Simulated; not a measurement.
Records of electronic-structure calculations.

### Structural relaxation of random alloy of the zinc-blende GaP-GaAs line, x = 0.125 (64 atoms)

The cell holds 64 atoms: 32 Ga, 28 P and 4 As. Cell: a = 11.086 Å, b = 11.085 Å, c = 11.087 Å, α = 90.0°, β = 90.0°, γ = 90.0°. It derives from GaP (zinc-blende GaP-GaAs) and GaAs, repeated 2×2×2. zinc-blende GaP-GaAs: 64 atoms, 4 of 32 P sites given to As at random, cell and internal coordinates interpolated linearly between the end members (Vegard's rule), displaced by a Gaussian of 0.02 Å. Lattice constants are starting values near those of PBE; then relaxed.

| Property | Result |
| --- | --- |
| method | Kohn-Sham DFT, PBE, PAW (set soft_2), plane waves (and 3 further levels or steps) |
| program | unnamed code |
| settings of one run | cutoff 420 eV, 1×1×1 k-mesh, Fermi-Dirac occupations, smearing width 0.025 eV, threads 4, repeats 1×1×1, PAW set soft 2 |
| cost | 7 runs, 21 min in all on 4 threads of Intel Xeon at 2.50GHz (Skylake/Cascade Lake), shared host (the runs of this entry) |
| notes | One k-point samples the zone, so gaps and level spacings can miss the band edges. The highest filled and lowest empty levels differ by 1.31 eV (at Γ alone); a semilocal functional tends to put such gaps too low. The host structure and its lattice constant were typed by rule, without a check against the phase diagram. Only the Γ point is sampled in the main run, in a cell whose shortest periodic width is 11 Å. |
| energy change in the relaxation | -12.33 meV/atom |
| r.m.s. displacement | 0.052 Å |
| largest displacement | 0.137 Å |
| free energy per atom | -2525.9663 eV/atom |
| density | 4.141 g/cm³ |
| pressure | 0.00417 GPa |
| r.m.s. force component | 0.00544 eV/Å |
| spacing of highest filled and lowest empty level | 1.309 eV |
| wall time of the 7 DFT runs | 21 min |

Relaxation lowers the energy by 12.3 meV/atom and moves atoms by 0.052 Å r.m.s.; the r.m.s. force component goes from 0.33 to 0.0054 eV/Å. Displacements are taken in the final cell, so they leave out its strain. By the final cutoffs no bond was broken or made. The cell grew by 0.2 % in volume.

[Hosts, paths, dates, database ids (printed as entryN), source tags and the programs' standing remarks are cut or masked in the printed files.]
